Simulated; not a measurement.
# Al(110) / 1 layer Ag(110) / Al(110): resistance against film thickness, part 2 of 3

Wanted: interface resistance and thickness dependence for Al(110) / 1 layer Ag(110) / Al(110).

unnamed code; plane-wave DFT, PBE, PAW files; ballistic transport by layer matching (Landauer), zero bias; PAW set soft_1.

So far. Step 2 (With 1 layer): The lead's potential steps by 8 meV from period to period, small in itself. The program estimates the junction's conductance to 4.6 % from the k-mesh, 0 % from the leads' distance from neutral and 1.3 % from their steps. Step 3 (With 3 layers, film layers 3): The conductance of the junction is 6.2e14 S/m², 34 % under the 9.4e14 S/m² of the last finished run.

## 4. With 5 layers, k-mesh 13×9×1, film layers 5

The stack now holds 5 film layers; the k-mesh follows the cell, and the energies span -0.27 to 0.27 eV.

System of this step: Al(110) / 5 layers Ag(110) / Al(110). The cell holds 18 atoms: 13 Al and 5 Ag. Its edges and angles: a = 2.862 Å, b = 4.048 Å, c = 25.966 Å, α = 90.0°, β = 90.0°, γ = 90.0°. It derives from Al and Ag. Regions: lead, 13 atoms (13 Al); films, 5 atoms (5 Ag). The structure is stacked along c, and the current runs across the ab planes.

Input file input.yaml:

```yaml
crystal:
  lattice:
    - [2.862347037, 0.0, 0.0]
    - [0.0, 4.04797, 0.0]
    - [0.0, 0.0, 25.9657893273]
  atoms:
    - { symbol: Al, position: [0.0, 0.0, 0.0275588294] }
    - { symbol: Al, position: [0.5, 0.5, 0.0826764883] }
    - { symbol: Al, position: [0.0, 0.0, 0.1377941472] }
    - { symbol: Al, position: [0.5, 0.5, 0.1929118061] }
    - { symbol: Al, position: [0.0, 0.0, 0.2480294649] }
    - { symbol: Al, position: [0.5, 0.5, 0.3031471238] }
    - { symbol: Ag, position: [0.0, 0.0, 0.3590529967] }
    - { symbol: Ag, position: [0.5, 0.5, 0.4157470836] }
    - { symbol: Ag, position: [0.0, 0.0, 0.4724411706] }
    - { symbol: Ag, position: [0.5, 0.5, 0.5291352575] }
    - { symbol: Ag, position: [0.0, 0.0, 0.5858293444] }
    - { symbol: Al, position: [0.5, 0.5, 0.6417352173] }
    - { symbol: Al, position: [0.0, 0.0, 0.6968528762] }
    - { symbol: Al, position: [0.5, 0.5, 0.7519705351] }
    - { symbol: Al, position: [0.0, 0.0, 0.8070881939] }
    - { symbol: Al, position: [0.5, 0.5, 0.8622058528] }
    - { symbol: Al, position: [0.0, 0.0, 0.9173235117] }
    - { symbol: Al, position: [0.5, 0.5, 0.9724411706] }
kpoints:
  mp_grid: { grid: [13, 9, 1] }
hamiltonian:
  xc: pbe
  pseudopotentials: { kind: paw, paw: { folder: soft_1 } }
scf:
  occupations: { method: fermi_dirac, width: 0.1 }
output:
  transmission:
    leads: [[0, 1]]
    kmesh: [26, 18]
    e_range: [-0.27, 0.27]
    de: 0.036
  write_potential: true
  write_density: true
  volumetric_format: npy
```

The run is started by

```console
dft run input.yaml --threads 4 --pin off --max-ram 8192MiB --backend cpu --events-out ev --progress --plain --runs-dir out
```

Numbers of over 12 decimals in the logs are rounded to 6 here.

The program printed:

```text
[...]
Crystal: 18 atoms, lattice volume = 300.858 Å³
Basis set: ecut = 420 eV, 5871 PW (Γ)
Bands: 85, of which v1, the nominal top of the filled ones, is band 67 counted from 1 (66 counted from 0)
Symmetry: 8 space group operations
[...]
k-points: 35 of 117
[...]
--- Transmission ---
  basis      : 101 plane waves across, 33 finite elements along
  points     : 140, standing for a mesh of 26 x 18
[...]
filled         : 14.8 meV under the level at which it is neutral
    channels       : 2.168803e0 a spin
[...]
slowest decay  : 0.0111 /Å at (0.5000, 0.3333)
  junction   : crystal 0 to crystal 0, 0.00 to 23.10 Å
    transmission   : 8.109913e-1 a spin
[...]
resistance     : 1.1638e-3 Ω µm² beyond half of each lead's own
[key lines of the parts left out:]
SCF converged after 11 iterations
Free energy (F): -44940.848435 eV
Fermi energy:    10.614595 eV
```

It took 3.9 min on 4 threads of Arm Neoverse V1, shared host; peak memory 1.2 GiB.

This step gave:

- free energy: -44940.8484 eV
- energy at zero smearing: -44940.7416 eV
- Fermi energy: 10.61 eV
- step of the lead's potential: 11.4 meV
- estimated errors of the lead's conductance: 0, 7, 0.1 % (band edges, k-mesh, distance from neutral)
- lead conductance per cell: 2.173 G₀
- conductance of the junction: 5.40e14 S/m²
- junction conductance per cell: 0.8075 G₀
- estimated errors of the junction's conductance: 0.1, 0, 7.7, 3.5, 0.3 % (energy step, band edges, k-mesh, leads' steps, distance from neutral)
- area resistance that the stack adds (contact term taken off, spin by spin): 1.164 fΩ m²

Per spin. Transmission, zone mean against energy, zero at the Fermi level:

```csv
energy (eV),"transmission, zone mean"
-0.270,0.775
-0.234,0.787
-0.198,0.784
-0.162,0.763
-0.126,0.759
-0.090,0.765
-0.054,0.788
-0.018,0.815
0.018,0.811
0.054,0.817
0.090,0.826
0.126,0.851
0.162,0.853
0.198,0.846
0.234,0.874
0.270,0.875
```

The conductance of the junction is 5.4e14 S/m², 13 % under the 6.2e14 S/m² of the last finished run, no more than the error estimates, leads' steps apart, of 7.6 and 7.7 % together.

## 5. With 7 layers, k-mesh 13×9×1, film layers 7

The stack now holds 7 film layers; the k-mesh follows the cell, and the energies span -0.27 to 0.27 eV.

System of this step: Al(110) / 7 layers Ag(110) / Al(110). The cell holds 20 atoms: 13 Al and 7 Ag. Cell: a = 2.862 Å, b = 4.048 Å, c = 28.910 Å, α = 90.0°, β = 90.0°, γ = 90.0°. It derives from Al and Ag. Regions: lead, 13 atoms (13 Al); films, 7 atoms (7 Ag). The structure is stacked along c, and the current runs across the ab planes.

input.yaml, the sections that differ from step 4:

```yaml
crystal:
  lattice:
    - [2.862347037, 0.0, 0.0]
    - [0.0, 4.04797, 0.0]
    - [0.0, 0.0, 28.9100027619]
  atoms:
    - { symbol: Al, position: [0.0, 0.0, 0.0247522204] }
    - { symbol: Al, position: [0.5, 0.5, 0.0742566611] }
    - { symbol: Al, position: [0.0, 0.0, 0.1237611018] }
    - { symbol: Al, position: [0.5, 0.5, 0.1732655426] }
    - { symbol: Al, position: [0.0, 0.0, 0.2227699833] }
    - { symbol: Al, position: [0.5, 0.5, 0.2722744241] }
    - { symbol: Ag, position: [0.0, 0.0, 0.3224868066] }
    - { symbol: Ag, position: [0.5, 0.5, 0.3734071309] }
    - { symbol: Ag, position: [0.0, 0.0, 0.4243274553] }
    - { symbol: Ag, position: [0.5, 0.5, 0.4752477796] }
    - { symbol: Ag, position: [0.0, 0.0, 0.526168104] }
    - { symbol: Ag, position: [0.5, 0.5, 0.5770884283] }
    - { symbol: Ag, position: [0.0, 0.0, 0.6280087527] }
    - { symbol: Al, position: [0.5, 0.5, 0.6782211352] }
    - { symbol: Al, position: [0.0, 0.0, 0.7277255759] }
    - { symbol: Al, position: [0.5, 0.5, 0.7772300167] }
    - { symbol: Al, position: [0.0, 0.0, 0.8267344574] }
    - { symbol: Al, position: [0.5, 0.5, 0.8762388982] }
    - { symbol: Al, position: [0.0, 0.0, 0.9257433389] }
    - { symbol: Al, position: [0.5, 0.5, 0.9752477796] }
# kpoints, hamiltonian, scf, output: as in step 4
```

The program printed:

```text
[...]
Crystal: 20 atoms, lattice volume = 334.971 Å³
Basis set: ecut = 420 eV, 6561 PW (Γ)
Bands: 106, of which v1, the nominal top of the filled ones, is band 86 counted from 1 (85 counted from 0)
Symmetry: 8 space group operations
[...]
k-points: 35 of 117
[...]
--- Transmission ---
  basis      : 101 plane waves across, 37 finite elements along
  points     : 140, standing for a mesh of 26 x 18
[...]
filled         : 5.5 meV under the level at which it is neutral
    channels       : 2.168803e0 a spin
[...]
slowest decay  : 0.0140 /Å at (0.5000, 0.3333)
  junction   : crystal 0 to crystal 0, -0.00 to 26.05 Å
    transmission   : 8.221757e-1 a spin
[...]
resistance     : 1.1357e-3 Ω µm² beyond half of each lead's own
[key lines of the parts left out:]
SCF converged after 11 iterations
Free energy (F): -60121.934557 eV
Fermi energy:    11.307474 eV
```

It took 4.3 min on 4 threads; peak memory 1.5 GiB.

Numbers from this step:

```
free energy                                                                : -60121.9346 eV
energy at zero smearing                                                    : -60121.8040 eV
Fermi energy                                                               : 11.31 eV
step of the lead's potential                                               : 8.5 meV
estimated errors of the lead's conductance                                 : 0, 7, 0 % (band edges, k-mesh, distance from neutral)
lead conductance per cell                                                  : 2.175 G₀
conductance of the junction                                                : 5.48e14 S/m²
junction conductance per cell                                              : 0.8202 G₀
estimated errors of the junction's conductance                             : 0.1, 0.1, 8.3, 2.7, 0.1 % (energy step, band edges, k-mesh, leads' steps, distance from neutral)
area resistance that the stack adds (contact term taken off, spin by spin) : 1.136 fΩ m²
```

Per spin. Table of transmission, zone mean by energy, zero at the Fermi level:

```csv
energy (eV),"transmission, zone mean"
-0.270,0.811
-0.234,0.806
-0.198,0.805
-0.162,0.790
-0.126,0.776
-0.090,0.791
-0.054,0.816
-0.018,0.824
0.018,0.822
0.054,0.822
0.090,0.830
0.126,0.848
0.162,0.826
0.198,0.816
0.234,0.851
0.270,0.858
```

The conductance of the junction is 5.5e14 S/m², 1.6 % over the 5.4e14 S/m² of the last finished run, within the error estimates, leads' steps apart, of 7.7 and 8.3 %.

## 6. With 9 layers, k-mesh 13×9×1, film layers 9

The stack now holds 9 film layers; the k-mesh follows the cell, and the energies span -0.27 to 0.27 eV.

System of this step: Al(110) / 9 layers Ag(110) / Al(110). The cell holds 22 atoms: 13 Al and 9 Ag. Its edges and angles: a = 2.862 Å, b = 4.048 Å, c = 31.854 Å, α = 90.0°, β = 90.0°, γ = 90.0°. It derives from Al and Ag. Regions: lead, 13 atoms (13 Al); films, 9 atoms (9 Ag). The structure is stacked along c, and the current runs across the ab planes.

input.yaml, the sections that differ from step 5:

```yaml
crystal:
  lattice:
    - [2.862347037, 0.0, 0.0]
    - [0.0, 4.04797, 0.0]
    - [0.0, 0.0, 31.8542161965]
  atoms:
    - { symbol: Al, position: [0.0, 0.0, 0.0224644284] }
    - { symbol: Al, position: [0.5, 0.5, 0.0673932852] }
    - { symbol: Al, position: [0.0, 0.0, 0.112322142] }
    - { symbol: Al, position: [0.5, 0.5, 0.1572509989] }
    - { symbol: Al, position: [0.0, 0.0, 0.2021798557] }
    - { symbol: Al, position: [0.5, 0.5, 0.2471087125] }
    - { symbol: Ag, position: [0.0, 0.0, 0.2926800776] }
    - { symbol: Ag, position: [0.5, 0.5, 0.3388939511] }
    - { symbol: Ag, position: [0.0, 0.0, 0.3851078246] }
    - { symbol: Ag, position: [0.5, 0.5, 0.4313216981] }
    - { symbol: Ag, position: [0.0, 0.0, 0.4775355716] }
    - { symbol: Ag, position: [0.5, 0.5, 0.5237494451] }
    - { symbol: Ag, position: [0.0, 0.0, 0.5699633186] }
    - { symbol: Ag, position: [0.5, 0.5, 0.616177192] }
    - { symbol: Ag, position: [0.0, 0.0, 0.6623910655] }
    - { symbol: Al, position: [0.5, 0.5, 0.7079624307] }
    - { symbol: Al, position: [0.0, 0.0, 0.7528912875] }
    - { symbol: Al, position: [0.5, 0.5, 0.7978201443] }
    - { symbol: Al, position: [0.0, 0.0, 0.8427490011] }
    - { symbol: Al, position: [0.5, 0.5, 0.887677858] }
    - { symbol: Al, position: [0.0, 0.0, 0.9326067148] }
    - { symbol: Al, position: [0.5, 0.5, 0.9775355716] }
# kpoints, hamiltonian, scf, output: as in step 5
```

The program printed:

```text
[...]
Crystal: 22 atoms, lattice volume = 369.085 Å³
Basis set: ecut = 420 eV, 7247 PW (Γ)
Bands: 127, of which v1, the nominal top of the filled ones, is band 105 counted from 1 (104 counted from 0)
Symmetry: 8 space group operations
[...]
k-points: 35 of 117
[...]
--- Transmission ---
  basis      : 101 plane waves across, 40 finite elements along
  points     : 140, standing for a mesh of 26 x 18
[...]
filled         : 12.5 meV under the level at which it is neutral
    channels       : 2.168803e0 a spin
[...]
slowest decay  : 0.0120 /Å at (0.5000, 0.3333)
  junction   : crystal 0 to crystal 0, -0.00 to 28.99 Å
    transmission   : 8.201341e-1 a spin
[...]
resistance     : 1.1578e-3 Ω µm² beyond half of each lead's own
[key lines of the parts left out:]
SCF converged after 11 iterations
Free energy (F): -75303.272488 eV
Fermi energy:    11.845189 eV
```

Elapsed: 4.6 min, on 4 threads; peak memory 1.8 GiB.

This step gave:

```
free energy                                                                : -75303.2725 eV
energy at zero smearing                                                    : -75303.1508 eV
Fermi energy                                                               : 11.85 eV
step of the lead's potential                                               : 10 meV
estimated errors of the lead's conductance                                 : 0, 7, 0.1 % (band edges, k-mesh, distance from neutral)
lead conductance per cell                                                  : 2.173 G₀
conductance of the junction                                                : 5.42e14 S/m²
junction conductance per cell                                              : 0.8102 G₀
estimated errors of the junction's conductance                             : 0.2, 0.4, 9.8, 3.5, 0.3 % (energy step, band edges, k-mesh, leads' steps, distance from neutral)
area resistance that the stack adds (contact term taken off, spin by spin) : 1.158 fΩ m²
```

Per spin. The transmission, zone mean by energy, zero at the Fermi level:

| energy (eV) | transmission, zone mean |
| --- | --- |
| -0.270 | 0.786 |
| -0.234 | 0.792 |
| -0.198 | 0.809 |
| -0.162 | 0.792 |
| -0.126 | 0.791 |
| -0.090 | 0.783 |
| -0.054 | 0.800 |
| -0.018 | 0.809 |
| 0.018 | 0.820 |
| 0.054 | 0.815 |
| 0.090 | 0.815 |
| 0.126 | 0.835 |
| 0.162 | 0.840 |
| 0.198 | 0.842 |
| 0.234 | 0.857 |
| 0.270 | 0.853 |

The conductance of the junction is 5.4e14 S/m², 1.2 % under the 5.5e14 S/m² of the last finished run, within the error estimates, leads' steps apart, of 8.3 and 9.8 %.

## 7. The ladder

Times are for 4 threads of Arm Neoverse V1, shared host. Results by setting:

| no. | film layers | area resistance that the stack adds (contact term taken off, spin by spin) (fΩ m²) | conductance of the junction (S/m²) | time | memory (GiB) |
| --- | --- | --- | --- | --- | --- |
| 1 | 1 | 0.3825 | 9.35e14 | 6.6 min | 0.89 |
| 2 | 3 | 0.9292 | 6.18e14 | 3.5 min | 1.2 |
| 3 | 5 | 1.164 | 5.40e14 | 3.9 min | 1.2 |
| 4 | 7 | 1.136 | 5.48e14 | 4.3 min | 1.5 |
| 5 | 9 | 1.158 | 5.42e14 | 4.6 min | 1.8 |

(Continued in part 3 of 3.)

[Logs are printed without paths, hosts, clocks, repeated set-up lines and the standing remarks that a program may print on its own settings, such as how far it seeks lower states.]

[Hosts, paths, dates, database ids (printed as entryN), source tags and the programs' standing remarks are cut or masked in the printed files.]
